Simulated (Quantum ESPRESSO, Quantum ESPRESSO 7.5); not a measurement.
## GaP, zinc blende or diamond type, strained in the (001) plane, stepped through biaxial strain in the plane

Wanted: a table for GaP, zinc blende or diamond type, strained in the (001) plane against biaxial strain in the plane, and what can be fitted to it.

Method: plane-wave DFT, PBE, GBRV ultrasoft pseudopotentials, in Quantum ESPRESSO 7.5.

## Step 1: Set-up

The structure is cubic, space group F-43m (No. 216). Conventional cell: a = 5.510 Å, b = 5.510 Å, c = 5.510 Å, α = 90.00°, β = 90.00°, γ = 90.00°. Ga has 4 P at 2.39 Å nearest. Nearest to P lie 4 Ga at 2.39 Å. Farther neighbours are not listed.

Set-up: The cubic cell is relaxed first; each member is held at its strain in the plane while the axis along [001] relaxes. pwcond (ikind = 0) gives the complex bands along [001] at three points across. Fixed occupations.

Members -2, -1, 0, 1 and 2 took the same steps and show in the table alone.

## Step 2: Relaxing cell and ions of the reference

The bulk crystal is relaxed in cell and atoms; the members are built on its lattice constants.

The input, ref.vc.in:

```
&control
  prefix = 'ref.vc'
  outdir = './out'
  pseudo_dir = './pseudo'
  nstep = 40
  forc_conv_thr = 0.001
  calculation = 'vc-relax'
/
&system
  ibrav = 0
  nat = 4
  ntyp = 2
  ecutwfc = 50
  ecutrho = 250
  occupations = 'fixed'
/
&electrons
  conv_thr = 1e-10
  mixing_beta = 0.6
  electron_maxstep = 120
/
&ions
/
&cell
  press_conv_thr = 0.2
/
ATOMIC_SPECIES
  Ga  69.7230  ga_pbe_v1.4.uspp.F.UPF
  P   30.9738  p_pbe_v1.5.uspp.F.UPF
CELL_PARAMETERS angstrom
  3.89615836433788 0.00000000000000 0.00000000000000
  0.00000000000000 3.89615836433788 0.00000000000000
  0.00000000000000 0.00000000000000 5.51000000000000
ATOMIC_POSITIONS crystal
  Ga  0.000000000000 0.000000000000 0.000000000000
  P   0.500000000000 0.000000000000 0.250000000000
  Ga  0.500000000000 0.500000000000 0.500000000000
  P   0.000000000000 0.500000000000 0.750000000000
K_POINTS automatic
  6 6 6 0 0 0
```

Launch:

```console
OMP_NUM_THREADS=1 mpirun -n 4 pw.x -nk 4 -in ref.vc.in > ref.vc.out
```

The log of the run:

```text
Program PWSCF v.7.5 starts
[citation notice left out]

     Parallel version (MPI & OpenMP), running on       4 processor cores
     Number of MPI processes:                 4
     Threads/MPI process:                     1

     MPI processes distributed on     1 nodes
[...]
Current dimensions of program PWSCF are:
     Max number of different atomic species (ntypx) = 10
     Max number of k-points (npk) =  40000
     Max angular momentum in pseudopotentials (lmaxx) =  4
     Found identity + ( -0.5000 -0.5000 -0.5000) symmetry
     This is a supercell, fractional translations are disabled
     Message from routine setup:
     using ibrav=0 with symmetry is DISCOURAGED, use correct ibrav instead

     K-points division:     npool     =       4
     Subspace diagonalization in iterative solution of the eigenvalue problem:
     a serial algorithm will be used

     G-vector sticks info
     --------------------
     sticks:   dense  smooth     PW     G-vecs:    dense   smooth      PW
     Sum        1085     869    261                37729    27083    4429

     Using Slab Decomposition

     bravais-lattice index     =            0
     lattice parameter (alat)  =       7.3627  a.u.
     unit-cell volume          =     564.4447 (a.u.)^3
     number of atoms/cell      =            4
     number of atomic types    =            2
     number of electrons       =        48.00
     number of Kohn-Sham states=           24
     kinetic-energy cutoff     =      50.0000  Ry
     charge density cutoff     =     250.0000  Ry
     scf convergence threshold =      1.0E-10
     mixing beta               =       0.6000
     number of iterations used =            8  plain     mixing
     energy convergence thresh.=      1.0E-04
     force convergence thresh. =      1.0E-03
     press convergence thresh. =      2.0E-01
     Exchange-correlation=  SLA  PW   PBX  PBC
                           (   1   4   3   4   0   0   0)
     nstep                     =           40

     celldm(1)=   7.362672  celldm(2)=   0.000000  celldm(3)=   0.000000
     celldm(4)=   0.000000  celldm(5)=   0.000000  celldm(6)=   0.000000

     crystal axes: (cart. coord. in units of alat)
               a(1) = (   1.000000   0.000000   0.000000 )
               a(2) = (   0.000000   1.000000   0.000000 )
               a(3) = (   0.000000   0.000000   1.414214 )

     reciprocal axes: (cart. coord. in units 2 pi/alat)
               b(1) = (  1.000000  0.000000  0.000000 )
               b(2) = (  0.000000  1.000000  0.000000 )
               b(3) = (  0.000000  0.000000  0.707107 )

     PseudoPot. # 1 for Ga read from file:
     ./pseudo/ga_pbe_v1.4.uspp.F.UPF
     Pseudo is Ultrasoft + core correction, Zval = 19.0
     Generated by new atomic code, or converted to UPF format
     Using radial grid of  871 points,  6 beta functions with:
                l(1) =   0
                l(2) =   0
                l(3) =   1
                l(4) =   1
                l(5) =   2
                l(6) =   2
     Q(r) pseudized with  8 coefficients,  rinner =    1.250   1.250   1.250
                                                       1.250   1.250

     PseudoPot. # 2 for P  read from file:
     ./pseudo/p_pbe_v1.5.uspp.F.UPF
     Pseudo is Ultrasoft + core correction, Zval =  5.0
     Generated by new atomic code, or converted to UPF format
     Using radial grid of  903 points,  6 beta functions with:
                l(1) =   0
                l(2) =   0
                l(3) =   1
                l(4) =   1
                l(5) =   2
                l(6) =   2
     Q(r) pseudized with  8 coefficients,  rinner =    1.300   1.300   1.300
                                                       1.300   1.300

     atomic species   valence    mass     pseudopotential
     Ga               19.00    69.72300     Ga( 1.00)
     P                 5.00    30.97380     P ( 1.00)

      8 Sym. Ops. (no inversion) found

   Cartesian axes

     site n.     atom                  positions (alat units)
         1        Ga     tau(   1) = (   0.0000000   0.0000000   0.0000000  )
         2        P      tau(   2) = (   0.5000000   0.0000000   0.3535534  )
         3        Ga     tau(   3) = (   0.5000000   0.5000000   0.7071068  )
         4        P      tau(   4) = (   0.0000000   0.5000000   1.0606602  )

     number of k points=    40
                       cart. coord. in units 2pi/alat
        k(    1) = (   0.0000000   0.0000000   0.0000000), wk =   0.0092593
        k(    2) = (   0.0000000   0.0000000   0.1178511), wk =   0.0185185
        k(    3) = (   0.0000000   0.0000000   0.2357023), wk =   0.0185185
        k(    4) = (   0.0000000   0.0000000  -0.3535534), wk =   0.0092593
        k(    5) = (   0.0000000   0.1666667   0.0000000), wk =   0.0370370
        k(    6) = (   0.0000000   0.1666667   0.1178511), wk =   0.0740741
        k(    7) = (   0.0000000   0.1666667   0.2357023), wk =   0.0740741
        k(    8) = (   0.0000000   0.1666667  -0.3535534), wk =   0.0370370
        k(    9) = (   0.0000000   0.3333333   0.0000000), wk =   0.0370370
        k(   10) = (   0.0000000   0.3333333   0.1178511), wk =   0.0740741
[...]
k(   40) = (  -0.5000000  -0.5000000  -0.3535534), wk =   0.0092593

     Dense  grid:    37729 G-vectors     FFT dimensions: (  40,  40,  54)

     Smooth grid:    27083 G-vectors     FFT dimensions: (  36,  36,  48)

     Estimated max dynamical RAM per process >      74.19 MB

     Estimated total dynamical RAM >     269.13 MB

     Initial potential from superposition of free atoms

     starting charge      45.9997, renormalised to      48.0000
     Starting wfcs are   32 randomized atomic wfcs

     total cpu time spent up to now is        1.9 secs

     per-process dynamical memory:    59.8 Mb

     Self-consistent Calculation

     iteration #  1     ecut=    50.00 Ry     beta= 0.60
     Davidson diagonalization with overlap
     ethr =  1.00E-02,  avg # of iterations =  3.4

     total cpu time spent up to now is        2.9 secs

     total energy              =    -854.18432391 Ry
     estimated scf accuracy    <      13.12650662 Ry

     iteration #  2     ecut=    50.00 Ry     beta= 0.60
[...]
total energy              =    -861.05085251 Ry
     estimated scf accuracy    <       7.90927968 Ry

     iteration #  3     ecut=    50.00 Ry     beta= 0.60
[...]
total energy              =    -861.75460963 Ry
     estimated scf accuracy    <       0.60076290 Ry

[...]
number of scf cycles    =   2
     number of bfgs steps    =   1

     enthalpy           old  =    -861.8472593420 Ry
     enthalpy           new  =    -861.8472740550 Ry

     CASE: enthalpy          _new < enthalpy          _old

     new trust radius        =       0.0047670448 bohr
     new conv_thr            =            1.0E-12 Ry

     new unit-cell volume =    562.43284 a.u.^3 (    83.34395 Ang^3 )
     density =      4.01255 g/cm^3

CELL_PARAMETERS (angstrom)
   3.892464482   0.000000000   0.000000000
   0.000000000   3.892464482   0.000000000
   0.000000000   0.000000000   5.500785998

ATOMIC_POSITIONS (crystal)
Ga               0.0000000000        0.0000000000        0.0000000000
P                0.5000000000        0.0000000000        0.2499999981
Ga               0.5000000000        0.5000000000        0.5000000000
P                0.0000000000        0.5000000000        0.7500000019

[...]
NEW-OLD atomic charge density approx. for the potential
     New effective cutoffs (rho, wfc):  250.63   50.15

     total cpu time spent up to now is       24.5 secs

     per-process dynamical memory:    87.0 Mb

     Self-consistent Calculation

     iteration #  1     ecut=    50.00 Ry     beta= 0.60
     Davidson diagonalization with overlap
     ethr =  1.00E-06,  avg # of iterations =  2.0

     Threshold (ethr) on eigenvalues was too large:
     Diagonalizing with lowered threshold

     Davidson diagonalization with overlap
     ethr =  7.49E-10,  avg # of iterations =  5.1

     total cpu time spent up to now is       26.7 secs

     total energy              =    -861.84728304 Ry
     estimated scf accuracy    <       0.00000028 Ry

[...]
iteration #  7     ecut=    50.00 Ry     beta= 0.60
[...]
End of self-consistent calculation

[...]
highest occupied level (ev):     7.3478

!    total energy              =    -861.84728313 Ry
     estimated scf accuracy    <          5.5E-13 Ry

     The total energy is the sum of the following terms:
     one-electron contribution =    -799.02535106 Ry
     hartree contribution      =     415.76917767 Ry
     xc contribution           =    -108.95193317 Ry
     ewald contribution        =    -369.63917656 Ry

     convergence has been achieved in   7 iterations

     Forces acting on atoms (cartesian axes, Ry/au):

     atom    1 type  1   force =     0.00000000    0.00000000    0.00000000
     atom    2 type  2   force =     0.00000000    0.00000000    0.00000001
     atom    3 type  1   force =     0.00000000    0.00000000    0.00000000
     atom    4 type  2   force =     0.00000000    0.00000000   -0.00000001

     Total force =     0.000000     Total SCF correction =     0.000000
     SCF correction compared to forces is large: reduce conv_thr to get better values

     Computing stress (Cartesian axis) and pressure

          total   stress  (Ry/bohr**3)                   (kbar)     P=       -0.18
   0.00000083  -0.00000000   0.00000000            0.12       -0.00        0.00
  -0.00000000   0.00000083   0.00000000           -0.00        0.12        0.00
   0.00000000   0.00000000  -0.00000525            0.00        0.00       -0.77

     Energy error            =      9.1E-06 Ry
     Gradient error          =      1.5E-08 Ry/Bohr
     Cell gradient error     =      7.7E-01 kbar

     number of scf cycles    =   3
     number of bfgs steps    =   2

     enthalpy           old  =    -861.8472740550 Ry
     enthalpy           new  =    -861.8472831328 Ry

     CASE: enthalpy          _new < enthalpy          _old

     new trust radius        =       0.0013432938 bohr
     new conv_thr            =            1.0E-12 Ry

     new unit-cell volume =    562.22512 a.u.^3 (    83.31317 Ang^3 )
     density =      4.01403 g/cm^3

CELL_PARAMETERS (angstrom)
   3.892296832  -0.000000000   0.000000000
  -0.000000000   3.892296832   0.000000000
   0.000000000   0.000000000   5.499228131

ATOMIC_POSITIONS (crystal)
Ga               0.0000000000        0.0000000000        0.0000000000
P                0.5000000000       -0.0000000000        0.2499999991
Ga               0.5000000000        0.5000000000        0.5000000000
P               -0.0000000000        0.5000000000        0.7500000009

[...]
NEW-OLD atomic charge density approx. for the potential
     New effective cutoffs (rho, wfc):  250.77   50.17

     total cpu time spent up to now is       33.1 secs

     per-process dynamical memory:    87.0 Mb

[...]
!    total energy              =    -861.84728368 Ry
[...]
Total force =     0.000000     Total SCF correction =     0.000000
[...]
number of bfgs steps    =   3
[...]
new trust radius        =       0.0011666736 bohr
[...]
!    total energy              =    -861.84728406 Ry
[...]
Total force =     0.000000     Total SCF correction =     0.000000
[...]
number of bfgs steps    =   4
[...]
new trust radius        =       0.0012835717 bohr
[...]
!    total energy              =    -861.84728445 Ry
[...]
Total force =     0.000000     Total SCF correction =     0.000000
[...]
number of bfgs steps    =   5
[...]
new trust radius        =       0.0006159503 bohr
[...]
Self-consistent Calculation

     iteration #  1     ecut=    50.00 Ry     beta= 0.60
     Davidson diagonalization with overlap
     ethr =  1.00E-06,  avg # of iterations =  2.0

     Threshold (ethr) on eigenvalues was too large:
     Diagonalizing with lowered threshold

     Davidson diagonalization with overlap
     ethr =  3.00E-11,  avg # of iterations =  5.2

     total cpu time spent up to now is       57.4 secs

     total energy              =    -861.84728457 Ry
     estimated scf accuracy    <          5.9E-09 Ry

[...]
iteration #  5     ecut=    50.00 Ry     beta= 0.60
[...]
End of self-consistent calculation

          k = 0.0000 0.0000 0.0000 (  3379 PWs)   bands (ev):

   -86.6501 -86.6499 -86.6489 -86.6489 -86.6487 -86.6487  -7.1950  -7.0859
    -7.0859  -7.0850  -7.0266  -7.0256  -7.0256  -6.9941  -6.9932  -6.9731
    -4.9335  -2.0858   0.7352   4.7584   4.7584   7.3466   7.3466   7.3563

          k = 0.0000 0.0000 0.1182 (  3379 PWs)   bands (ev):

   -86.6500 -86.6500 -86.6488 -86.6488 -86.6487 -86.6487  -7.1891  -7.0948
    -7.0821  -7.0821  -7.0299  -7.0299  -7.0241  -6.9957  -6.9919  -6.9745
    -4.8166  -2.4833   1.2610   4.8718   4.8718   6.4589   7.0367   7.0367

          k = 0.0000 0.0000 0.2363 (  3380 PWs)   bands (ev):

   -86.6500 -86.6499 -86.6488 -86.6488 -86.6488 -86.6488  -7.1724  -7.1189
    -7.0714  -7.0714  -7.0413  -7.0413  -7.0174  -7.0008  -6.9882  -6.9781
    -4.4740  -3.2260   2.3824   5.0863   5.2043   5.2043   6.3878   6.3878

          k = 0.0000 0.0000-0.3545 (  3400 PWs)   bands (ev):

   -86.6500 -86.6500 -86.6489 -86.6489 -86.6489 -86.6489  -7.1474  -7.1474
    -7.0565  -7.0565  -7.0565  -7.0565  -7.0088  -7.0088  -6.9832  -6.9832
    -3.9288  -3.9288   3.7009   3.7009   5.7295   5.7295   5.7295   5.7295

          k = 0.0000 0.1668 0.0000 (  3385 PWs)   bands (ev):

   -86.6500 -86.6499 -86.6488 -86.6488 -86.6488 -86.6488  -7.1874  -7.1012
    -7.0816  -7.0782  -7.0358  -7.0294  -7.0182  -6.9946  -6.9929  -6.9774
    -4.7024  -2.0702   0.8227   3.9654   4.9468   5.6628   6.7178   7.2383

          k = 0.0000 0.1668 0.1182 (  3370 PWs)   bands (ev):

   -86.6500 -86.6499 -86.6488 -86.6488 -86.6488 -86.6487  -7.1825  -7.1065
    -7.0787  -7.0781  -7.0391  -7.0337  -7.0165  -6.9940  -6.9930  -6.9779
    -4.5895  -2.4079   1.2114   4.1653   4.9850   5.0534   6.9910   7.0001

[...]
-86.6500 -86.6500 -86.6489 -86.6489 -8
```

Elapsed: 82 s, on 4 MPI ranks of Intel Xeon Platinum 8375C at 2.90GHz (Ice Lake), shared host; peak memory 0.47 GiB; 5.5 min of CPU time.

Relaxation path:

```csv
step,energy less that of the first step (eV),largest force (eV/Å),volume (Å³)
1,0.0000,0.0000,83.64
2,-0.0002,0.0000,83.52
3,-0.0003,0.0000,83.34
4,-0.0003,0.0000,83.31
5,-0.0003,0.0000,83.30
6,-0.0003,0.0000,83.31
7,-0.0003,0.0000,83.32
8,0.0000,0.0000,83.32
```

```csv
cell as run,before,after,change
a (Å),3.896,3.894,-0.1 %
b (Å),3.896,3.894,-0.1 %
c (Å),5.510,5.496,-0.3 %
volume (Å³/atom),20.91,20.83,-0.4 %
```

Final coordinates:

```cif
data_structure
_symmetry_space_group_name_H-M 'P 1'
_symmetry_Int_Tables_number 1
_cell_length_a 3.8936
_cell_length_b 3.8936
_cell_length_c 5.4958
_cell_angle_alpha 90.000
_cell_angle_beta 90.000
_cell_angle_gamma 90.000
_cell_volume 83.32
loop_
_atom_site_label
_atom_site_type_symbol
_atom_site_fract_x
_atom_site_fract_y
_atom_site_fract_z
_atom_site_occupancy
Ga1 Ga 0.00000 0.00000 0.00000 1
P2 P 0.50000 0.00000 0.25000 1
Ga3 Ga 0.50000 0.50000 0.50000 1
P4 P 0.00000 0.50000 0.75000 1
```

 The last row is no step: it is a fresh SCF in the final cell with a new plane-wave basis, +0 meV from the row before.

Read from the output:

```
free energy                    : -11726.0293 eV
valence top, on the run's zero : 7.356 eV
```

(Continued in part 2 of 6.)

[Logs are printed without paths, hosts, clocks, repeated set-up lines and the standing remarks that a program may print on its own settings, such as how far it seeks lower states.]

[Hosts, paths, dates, database ids (printed as entryN), source tags and the programs' standing remarks are cut or masked in the printed files.]

[Maps of the electrostatic potential energy from the unnamed code leave out the sawtooth potential of an applied field or a dipole correction, so their vacuum need not be flat; planar profiles and work functions include it.]
